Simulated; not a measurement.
# How settings change the result for random fluorite-type alloy of CaF2 and CdF2 (96 atoms)

Aim: see how far forces, energy, pressure and gap of random fluorite-type alloy of CaF2 and CdF2 (96 atoms) move when the settings change, and what each change costs. A setting counts as converged where the r.m.s. difference of forces stays under 1 % of the r.m.s. force.

Main program and level: unnamed code; Kohn-Sham DFT, PBE, PAW (set soft_2), plane waves.

**1. The structure**

The cell holds 96 atoms: 28 Cd, 64 F and 4 Ca. Its edges and angles: a = 10.798 Å, b = 10.798 Å, c = 10.798 Å, α = 90.0°, β = 90.0°, γ = 90.0°. It derives from CaF2 (fluorite-type) and CdF2, repeated 2×2×2. Fluorite-type CaF2, 2 x 2 x 2 conventional cells, 28 of 32 Ca sites given to Cd at random (x = 0.875), lattice by Vegard's rule (a = 5.399 Å); every coordinate displaced by a Gaussian of 0.09 Å.

What the set-up can't give: The host structure and its lattice constant were typed by rule, without a check against the phase diagram. Only the Γ point is sampled in the main run, in a cell whose shortest periodic width is 11 Å.

**2. Plane-wave single point**

This run is the reference for what follows, at a cutoff of 420 eV.

input.yaml

```yaml
crystal:
  lattice:
    - [10.7982, 0.0, 0.0]
    - [0.0, 10.7982, 0.0]
    - [0.0, 0.0, 10.7982]
  atoms:
    - { symbol: Cd, position: [0.99781, 0.99575, 0.9943] }
    - { symbol: F, position: [0.12145, 0.12203, 0.12145] }
    - { symbol: F, position: [0.36885, 0.37628, 0.37203] }
    - { symbol: Cd, position: [0.99098, 0.24026, 0.23868] }
    - { symbol: F, position: [0.14031, 0.37776, 0.38033] }
    - { symbol: F, position: [0.36466, 0.12429, 0.14688] }
    - { symbol: Ca, position: [0.25046, 0.00272, 0.2439] }
    - { symbol: F, position: [0.39054, 0.12813, 0.36237] }
    - { symbol: F, position: [0.12028, 0.38628, 0.12995] }
    - { symbol: Cd, position: [0.25604, 0.24723, 0.98732] }
    - { symbol: F, position: [0.36761, 0.36017, 0.12774] }
    - { symbol: F, position: [0.11474, 0.11482, 0.37955] }
    - { symbol: Cd, position: [0.00582, 0.01064, 0.50084] }
    - { symbol: F, position: [0.13191, 0.12793, 0.62751] }
    - { symbol: F, position: [0.36174, 0.36512, 0.88164] }
    - { symbol: Cd, position: [0.00694, 0.24074, 0.76371] }
    - { symbol: F, position: [0.11568, 0.36643, 0.87479] }
    - { symbol: F, position: [0.37133, 0.11467, 0.62486] }
    - { symbol: Ca, position: [0.24949, 0.01213, 0.7558] }
    - { symbol: F, position: [0.37979, 0.11982, 0.87976] }
    - { symbol: F, position: [0.13234, 0.37534, 0.62427] }
    - { symbol: Cd, position: [0.24363, 0.25469, 0.50406] }
    - { symbol: F, position: [0.36785, 0.37836, 0.62572] }
    - { symbol: F, position: [0.12788, 0.11565, 0.88752] }
    - { symbol: Cd, position: [0.99983, 0.50108, 0.99977] }
    - { symbol: F, position: [0.13434, 0.62657, 0.12432] }
    - { symbol: F, position: [0.36593, 0.87569, 0.38028] }
    - { symbol: Ca, position: [0.00979, 0.74144, 0.26118] }
    - { symbol: F, position: [0.12275, 0.87316, 0.35756] }
    - { symbol: F, position: [0.3654, 0.61156, 0.12313] }
    - { symbol: Cd, position: [0.24465, 0.50505, 0.24591] }
    - { symbol: F, position: [0.36747, 0.62882, 0.37722] }
    - { symbol: F, position: [0.12422, 0.88943, 0.11369] }
    - { symbol: Cd, position: [0.25776, 0.75703, 0.99985] }
    - { symbol: F, position: [0.3684, 0.86649, 0.11463] }
    - { symbol: F, position: [0.1148, 0.64809, 0.36891] }
    - { symbol: Cd, position: [0.00286, 0.49248, 0.49119] }
    - { symbol: F, position: [0.13213, 0.62356, 0.61961] }
    - { symbol: F, position: [0.37563, 0.85942, 0.8802] }
    - { symbol: Cd, position: [0.99786, 0.74317, 0.75963] }
    - { symbol: F, position: [0.13085, 0.87739, 0.86082] }
    - { symbol: F, position: [0.38589, 0.63728, 0.61776] }
    - { symbol: Cd, position: [0.24977, 0.50075, 0.7419] }
    - { symbol: F, position: [0.37553, 0.63619, 0.87015] }
    - { symbol: F, position: [0.13801, 0.88344, 0.62395] }
    - { symbol: Cd, position: [0.25379, 0.75577, 0.49457] }
    - { symbol: F, position: [0.37227, 0.88191, 0.6363] }
    - { symbol: F, position: [0.11461, 0.61296, 0.87494] }
    - { symbol: Cd, position: [0.49668, 0.00664, 0.99868] }
    - { symbol: F, position: [0.62033, 0.12589, 0.1276] }
    - { symbol: F, position: [0.87138, 0.39803, 0.36864] }
    - { symbol: Cd, position: [0.49964, 0.24052, 0.25281] }
    - { symbol: F, position: [0.62086, 0.3688, 0.37545] }
    - { symbol: F, position: [0.87637, 0.12554, 0.131] }
    - { symbol: Cd, position: [0.74384, 0.99806, 0.24206] }
    - { symbol: F, position: [0.86015, 0.12213, 0.37716] }
    - { symbol: F, position: [0.63184, 0.37303, 0.12573] }
    - { symbol: Cd, position: [0.74971, 0.23645, 0.99844] }
    - { symbol: F, position: [0.87485, 0.36169, 0.1166] }
    - { symbol: F, position: [0.61228, 0.12312, 0.36808] }
    - { symbol: Cd, position: [0.49614, 0.9981, 0.50352] }
    - { symbol: F, position: [0.61593, 0.10325, 0.63746] }
    - { symbol: F, position: [0.87813, 0.36108, 0.89023] }
    - { symbol: Cd, position: [0.50779, 0.23948, 0.73405] }
    - { symbol: F, position: [0.63769, 0.36715, 0.87618] }
    - { symbol: F, position: [0.87737, 0.12511, 0.62401] }
    - { symbol: Cd, position: [0.74699, 0.99729, 0.74833] }
    - { symbol: F, position: [0.87415, 0.13206, 0.87107] }
    - { symbol: F, position: [0.61033, 0.36486, 0.6306] }
    - { symbol: Cd, position: [0.74846, 0.2603, 0.48437] }
    - { symbol: F, position: [0.88723, 0.35917, 0.62495] }
    - { symbol: F, position: [0.62557, 0.12222, 0.8655] }
    - { symbol: Cd, position: [0.50326, 0.5006, 0.992] }
    - { symbol: F, position: [0.62597, 0.60865, 0.14398] }
    - { symbol: F, position: [0.86584, 0.86127, 0.37676] }
    - { symbol: Cd, position: [0.50159, 0.74964, 0.24232] }
    - { symbol: F, position: [0.64174, 0.88368, 0.38463] }
    - { symbol: F, position: [0.86686, 0.6223, 0.1327] }
    [... 12 atom lines left out ...]
    - { symbol: Cd, position: [0.75951, 0.50502, 0.75307] }
    - { symbol: F, position: [0.86929, 0.62684, 0.88037] }
    - { symbol: F, position: [0.62566, 0.88566, 0.6124] }
    - { symbol: Cd, position: [0.75459, 0.7508, 0.49056] }
    - { symbol: F, position: [0.87034, 0.87527, 0.62237] }
    - { symbol: F, position: [0.62964, 0.61921, 0.87473] }
kpoints:
  mp_grid: { grid: [1, 1, 1] }
hamiltonian:
  xc: pbe
scf:
  occupations: { method: fermi_dirac, width: 0.05 }
output:
  forces: true
  stress: true
  populations: intrinsic
  dos:
    method: { smearing: { sigma: 0.1 } }
    de: 0.1
    projected: { site_lists: { Ca: [Ca], Cd: [Cd], F: [F] } }
  eigenvalues: true
  write_density: true
  write_potential: true
  volumetric_format: npy
```

On the command line:

```sh
> dft run input.yaml --threads 8 --pin off --max-ram 15872MiB --backend cpu --events-out ev --progress --plain --runs-dir out
```

Numbers of over 12 decimals in the logs are rounded to 6 here.

Output:

```text
Engine: dft, x86_64-unknown-linux-gnu
Pseudopotentials: kind: paw
Pseudopotential: Cd, paw, valence charge 20, recommended cutoff 420 eV (normal), Cd.paw
Pseudopotential: F, paw, valence charge 7, recommended cutoff 420 eV (normal), F.paw
Pseudopotential: Ca, paw, valence charge 10, recommended cutoff 420 eV (normal), Ca.paw
[... 5 lines on functional and potentials left out ...]
Crystal: 96 atoms, lattice volume = 1259.082 Å³
Basis set: ecut = 420 eV, 24573 PW (Γ), exchange–correlation on 150×150×150 points (8 copies of the dense FFT grid, shifted against one another)
Bands: 629, of which v1, the nominal top of the filled ones, is band 524 counted from 1 (523 counted from 0)
Symmetry: 1 space group operations
Space group: P1 (ITA 1), of the structure as read, at distance tolerance 1.1e-4 Å
k-points: 1
[... 7 lines on functional and potentials left out ...]
Initial density: superposition of atomic densities (neutral atoms: chi_scale 0, normalization atom), corrected by the library's trained network
Initial wavefunctions: pseudopotential atomic-orbital guess
Functional: x = pbe(κ = 0.804, μ = 0.219515), c = pbe(β = 0.066725)
SCF iter   1: F=—  HF=-290170.343323 eV  |F-HF|=—  |Δ(HF+E_count)|=         —  Δρ=1.55e-3  dr2=2.67e-2  ethr=1.77e-3  ⟨swp⟩=5.0  Hψ=2084  notcnv=0  defer=95
preconditioner: auto → Resta (q_TF=auto, 2.646 Å⁻¹)  ε∞=4.6  [insulator: Δε(μ)=2.501 eV  Ē_g=15.810 eV  σ=0.050 eV  W_gap=1.00  n_scr=388 (ndim 8)  ℏωp=29.9 eV  f_vac=0.136  D(μ)=0.00/eV (n_scr^D=0)  ε∞_Penn≈4.6]
SCF iter   2: F=—  HF=-290170.353228 eV  |F-HF|=—  |Δ(HF+E_count)|=   9.90e-3  Δρ=7.14e-4  dr2=7.20e-3  ethr=2.55e-6  ⟨swp⟩=2.0  Hψ=1132  notcnv=0  defer=98
SCF iter   3: F=—  HF=-290170.354961 eV  |F-HF|=—  |Δ(HF+E_count)|=   1.73e-3  Δρ=3.10e-4  dr2=2.33e-3  ethr=6.87e-7  ⟨swp⟩=2.0  Hψ=876  notcnv=0  defer=98
SCF iter   4: F=—  HF=-290170.354704 eV  |F-HF|=—  |Δ(HF+E_count)|=   2.56e-4  Δρ=9.62e-5  dr2=1.81e-4  ethr=2.22e-7  ⟨swp⟩=2.0  Hψ=728  notcnv=0  defer=98
SCF iter   5: F=—  HF=-290170.354638 eV  |F-HF|=—  |Δ(HF+E_count)|=   6.61e-5  Δρ=6.37e-5  dr2=3.54e-5  ethr=1.72e-8  ⟨swp⟩=2.0  Hψ=901  notcnv=0  defer=98
SCF iter   6: F=—  HF=-290170.350455 eV  |F-HF|=—  |Δ(HF+E_count)|=   4.18e-3  Δρ=2.61e-5  dr2=6.45e-6  ethr=3.37e-9  ⟨swp⟩=2.0  Hψ=946  notcnv=0  defer=98
SCF iter   7: F=—  HF=-290170.350457 eV  |F-HF|=—  |Δ(HF+E_count)|=   2.53e-6  Δρ=8.51e-6  dr2=8.01e-7  ethr=6.16e-10  ⟨swp⟩=2.0  Hψ=946  notcnv=0  defer=98
SCF iter   8: F=—  HF=-290170.350458 eV  |F-HF|=—  |Δ(HF+E_count)|=   1.04e-6  Δρ=4.80e-6  dr2=1.99e-7  ethr=7.64e-11  ⟨swp⟩=2.0  Hψ=946  notcnv=0  defer=98
SCF iter   9: F=-290170.350458 eV  HF=-290170.350458 eV  |F-HF|=6.69e-9  |Δ(HF+E_count)|=   6.04e-8  Δρ=1.97e-6  dr2=3.19e-8  ethr=9.54e-12  ⟨swp⟩=14.0  Hψ=4817  notcnv=0
SCF 1 converged in 9 iterations: F = -290170.350458 eV  dr2 = 3.19e-8
  greatest PAW one-centre occupation: 1.001 electrons in one spin orbital (limit 2), on the Cd atom at site 78 (counted from 0), in its partial waves of l = 1
SCF converged after 9 iterations
Free energy (F): -290170.350458 eV
Harris-Foulkes:  -290170.350458 eV  (|F-HF|=6.69e-9)
Internal energy: -290170.350458 eV  (E = F + TS)
E sigma→0 (E₀):  -290170.350458 eV
Fermi energy:    8.087432 eV
--- Per-component energies (eV) ---
  E_band       = -14339.288390
  E_kinetic    = 28535.576344
  E_local      = -129766.273902  (includes V_loc(G=0)·N_el)
  E_nonlocal   = 6004.222889
  E_hartree    = 57041.208292
  E_xc         = -10592.133988
  E_vxc        = -13419.523063  (∫ρ·V_xc dr)
  E_paw        = -130704.757533  (= ΣΔE_a)
  E_vpaw       = -19775.830732  (= ΣTr[D̂ρ^β])
  E_aug_tail   = 0.132185  (compensation charges beyond the density's cutoff)
  E_ewald      = -110688.324745
  E_smearing   = -0.000000  (= −TS)
  E_closure    = 0.000000  (closes the sum)
  Σ components = -290170.350458   (vs F -290170.350458, Δ=0.00e0)
--- Forces (eV/Å), atoms counted from 1 ---
  atom   1  Cd    -0.06760781    -0.01700731     0.28603908
  atom   2  F      0.10244443     0.65482960     0.19958835
  atom   3  F      0.50052504     0.07053972     0.51014128
  atom   4  Cd     0.98941239     0.99576129     0.73478043
  atom   5  F     -1.12677245     0.04360661    -0.36143313
  atom   6  F      0.61917916    -0.13168370    -2.24085842
  atom   7  Ca    -0.82646232    -0.62752745     0.82072778
  atom   8  F     -1.93354732    -1.01924875     2.02571103
  atom   9  F     -0.23470397    -0.61964431    -0.11356223
  atom  10  Cd    -1.18065507    -0.16858977     2.22871328
  atom  11  F      0.42700885     0.40598222    -0.35759005
  atom  12  F      0.77637042     1.10922970    -0.82134384
  atom  13  Cd    -1.14590996    -1.64361732     0.58106112
  atom  14  F     -0.22036901     0.28326253     0.33306990
[...]
atom  95  F      0.57153519     0.09465639     0.67653149
  atom  96  F     -0.46975164     0.26638877    -0.02849264
  max |Σ_I F_I| component: 1.37e-4 eV/Å
--- Stress (GPa, compression-positive) ---
        8.384700       0.284011      -0.202075
        0.284011       8.366339      -0.665331
       -0.202075      -0.665331       8.029921
  P = ⅓ Tr σ = 8.2603 GPa (82.603 kbar)
--- Band table (eV) ---
  k-point 0: bands = ["-93.0513", "-92.9086", "-92.8785", "-92.8328", [... 613 levels ...], "18.5624", "18.6572", "18.6846", "18.7006", "18.7639", "18.7884", "18.9076", "18.9507", "18.9980", "19.0271", "19.0707", "19.1630"]
--- intrinsic populations: 96 sites ---
  site symbol       q [e]
     0     Cd     18.4518
     1      F      7.7979
     2      F      7.7996
[...]
95      F      7.7675
  spilling = 0.000000 (of n_electrons = 1048.000000)
```

Run time: 14 s. Hardware: 8 threads of Intel Xeon Platinum 8488C (Sapphire Rapids), shared host; peak memory 2.4 GiB; 94 s of CPU time.

In the SCF lines HF is the Harris–Foulkes energy and dr2 the Hartree energy of the density residual, in eV; the loop may stop once dr2 is under the threshold and the program's other checks hold. Hψ counts applications of the Hamiltonian.

Read from the output:

```
free energy                                      : -290170.3505 eV
free energy per atom                             : -3022.6078 eV/atom
SCF cycles                                       : 9
pressure                                         : 8.26 GPa
r.m.s. force component                           : 0.8674 eV/Å
longest force                                    : 4.492 eV/Å
Fermi energy                                     : 8.087 eV
gap (highest filled to lowest empty level) : 2.407 eV
```

The r.m.s. force component of 0.87 eV/Å and the pressure of 8.3 GPa set the scale for the differences below.

**3. Cutoff 350 eV**

The basis is cut, and this run measures the price in accuracy. It goes from 420 to 350 eV.

input.yaml, the sections that differ from step 2:

```yaml
output:
  forces: true
  stress: true
  populations: true
  dos:
    method: { smearing: { sigma: 0.15 } }
    de: 0.1
    projected: { site_lists: { Ca: [Ca], Cd: [Cd], F: [F] } }
  eigenvalues: true
basis:
  ecutwfc: "350 eV"
# crystal, kpoints, hamiltonian, scf: as in step 2
```

Output:

```text
Warning: basis.ecutwfc = 350 eV is below the records' recommended 420 eV, and the density's cutoff is lower with it unless basis.ecutrho_ratio is high enough to keep the records' density cutoff: compare with a run at a higher cutoff
[...]
Crystal: 96 atoms, lattice volume = 1259.082 Å³
Basis set: ecut = 350 eV, 18805 PW (Γ), exchange–correlation on 144×144×144 points (8 copies of the dense FFT grid, shifted against one another)
Bands: 629, of which v1, the nominal top of the filled ones, is band 524 counted from 1 (523 counted from 0)
Symmetry: 1 space group operations
[...]
k-points: 1
[...]
SCF iter   1: F=—  HF=-290163.337566 eV  |F-HF|=—  |Δ(HF+E_count)|=         —  Δρ=7.26e-3  dr2=1.27e-1  ethr=1.77e-3  ⟨swp⟩=5.0  Hψ=2084  notcnv=0  defer=92
[...]
SCF iter   8: F=—  HF=-290163.391020 eV  |F-HF|=—  |Δ(HF+E_count)|=   2.15e-6  Δρ=7.08e-6  dr2=4.22e-7  ethr=2.32e-10  ⟨swp⟩=2.0  Hψ=938  notcnv=0  defer=98
SCF iter   9: F=-290163.391021 eV  HF=-290163.391020 eV  |F-HF|=3.66e-8  |Δ(HF+E_count)|=   4.63e-7  Δρ=2.34e-6  dr2=6.35e-8  ethr=9.54e-12  ⟨swp⟩=11.0  Hψ=2962  notcnv=0
SCF 1 converged in 9 iterations: F = -290163.391021 eV  dr2 = 6.35e-8
[...]
SCF converged after 9 iterations
Free energy (F): -290163.391021 eV
[...]
Internal energy: -290163.391021 eV  (E = F + TS)
E sigma→0 (E₀):  -290163.391021 eV
Fermi energy:    8.077916 eV
[...]
Σ components = -290163.391021   (vs F -290163.391021, Δ=0.00e0)
--- Forces (eV/Å), atoms counted from 1 ---
  atom   1  Cd    -0.06680171    -0.01272452     0.28623160
  atom   2  F      0.10559366     0.63728225     0.17491728
  atom   3  F      0.48842262     0.06743719     0.50403358
  atom   4  Cd     0.98723807     0.99263639     0.73764366
[...]
atom  96  F     -0.45491970     0.26705494    -0.02685997
  max |Σ_I F_I| component: 8.40e-5 eV/Å
--- Stress (GPa, compression-positive) ---
        8.369829       0.284478      -0.198771
        0.284478       8.350532      -0.667166
       -0.198771      -0.667166       8.032496
  P = ⅓ Tr σ = 8.2510 GPa (82.510 kbar)
--- Band table (eV) ---
[...]
--- Löwdin populations: 96 sites ---
  site symbol       q [e]
     0     Cd     18.4426
     1      F      7.7278
     2      F      7.7297
[...]
95      F      7.7078
  spilling = 0.004225 (of n_electrons = 1048.000000)
```

The job ended after 12 s (8 threads; peak memory 1.9 GiB; 73 s of CPU time).

The program notes that the cutoff lies under the one recommended for these potentials.

Forces differ from the reference by 8.4 meV/Å r.m.s., 0.97 % of their size, within a tolerance of 1 %; the energy by +72 meV/atom.

**4. Cutoff 300 eV**

A lower cutoff means fewer plane waves; the question is what that does to the forces. It goes from 420 to 300 eV.

input.yaml: that of step 3 with these lines changed.

```diff
@@ -18,3 +18,3 @@
   dos:
-    method: { smearing: { sigma: 0.15 } }
+    method: { smearing: { sigma: 0.1 } }
     de: 0.1
@@ -23,2 +23,2 @@
 basis:
-  ecutwfc: "350 eV"
+  ecutwfc: "300 eV"
```

Output:

```text
[...]
Crystal: 96 atoms, lattice volume = 1259.082 Å³
Basis set: ecut = 300 eV, 14795 PW (Γ), exchange–correlation on 128×128×128 points (8 copies of the dense FFT grid, shifted against one another)
Bands: 629, of which v1, the nominal top of the filled ones, is band 524 counted from 1 (523 counted from 0)
Symmetry: 1 space group operations
[...]
k-points: 1
[...]
SCF iter   1: F=—  HF=-290124.434851 eV  |F-HF|=—  |Δ(HF+E_count)|=         —  Δρ=2.87e-2  dr2=2.33e0  ethr=1.77e-3  ⟨swp⟩=5.0  Hψ=2083  notcnv=0  defer=83
[...]
SCF iter   9: F=-290124.059840 eV  HF=-290124.059839 eV  |F-HF|=1.97e-7  |Δ(HF+E_count)|=   4.95e-7  Δρ=3.02e-6  dr2=9.46e-8  ethr=9.54e-12  ⟨swp⟩=8.0  Hψ=3232  notcnv=0
SCF 1 converged in 9 iterations: F = -290124.059840 eV  dr2 = 9.46e-8
[...]
SCF converged after 9 iterations
Free energy (F): -290124.059840 eV
[...]
Internal energy: -290124.059840 eV  (E = F + TS)
E sigma→0 (E₀):  -290124.059840 eV
Fermi energy:    8.040216 eV
[...]
--- Forces (eV/Å), atoms counted from 1 ---
  atom   1  Cd    -0.03979561    -0.08018665     0.30912101
  atom   2  F      0.08690343     0.63275665     0.22636791
  atom   3  F      0.53609374     0.08505616     0.52575837
  atom   4  Cd     0.93687005     0.98970945     0.66908762
  atom   5  F     -1.11260785    -0.00564278    -0.34095995
  atom   6  F      0.64457510    -0.09995165    -2.23269735
  atom   7  Ca    -0.81720583    -0.62446083     0.82062938
  atom   8  F     -1.91224560    -0.95313312     2.01367705
  atom   9  F     -0.19256318    -0.56796638    -0.10864993
  atom  10  Cd    -1.12993960    -0.13850362     2.15492116
  atom  11  F      0.40013750     0.42749322    -0.39528775
  atom  12  F      0.69477124     1.01904518    -0.76476167
  atom  13  Cd    -1.10993103    -1.58204517     0.53207884
  atom  14  F     -0.20242867     0.27377313     0.27239385
[...]
atom  95  F      0.50924608     0.11108806     0.64580317
  atom  96  F     -0.45742685     0.22157072    -0.03448724
  max |Σ_I F_I| component: 1.21e-4 eV/Å
--- Stress (GPa, compression-positive) ---
        8.512763       0.272451      -0.179868
        0.272451       8.564603      -0.632419
       -0.179868      -0.632419       8.203640
  P = ⅓ Tr σ = 8.4270 GPa (84.270 kbar)
--- Band table (eV) ---
[...]
--- Löwdin populations: 96 sites ---
  site symbol       q [e]
     0     Cd     18.4380
     1      F      7.7369
     2      F      7.7385
[...]
95      F      7.7163
  spilling = 0.003824 (of n_electrons = 1048.000000)
```

Run time: 8.5 s. Hardware: 8 threads; peak memory 1.7 GiB; 58 s of CPU time.

Forces differ from the reference by 47 meV/Å r.m.s., 5.4 % of their size, far over a tolerance of 1 %; the energy by +482 meV/atom, the pressure by +0.17 GPa and the gap by +0.011 eV. The setting is coarser than the default on purpose.

(Continued in part 2 of 3.)

[Logs are printed without paths, hosts, clocks, repeated set-up lines and the standing remarks that a program may print on its own settings, such as how far it seeks lower states.]

[Hosts, paths, dates, database ids (printed as entryN), source tags and the programs' standing remarks are cut or masked in the printed files.]
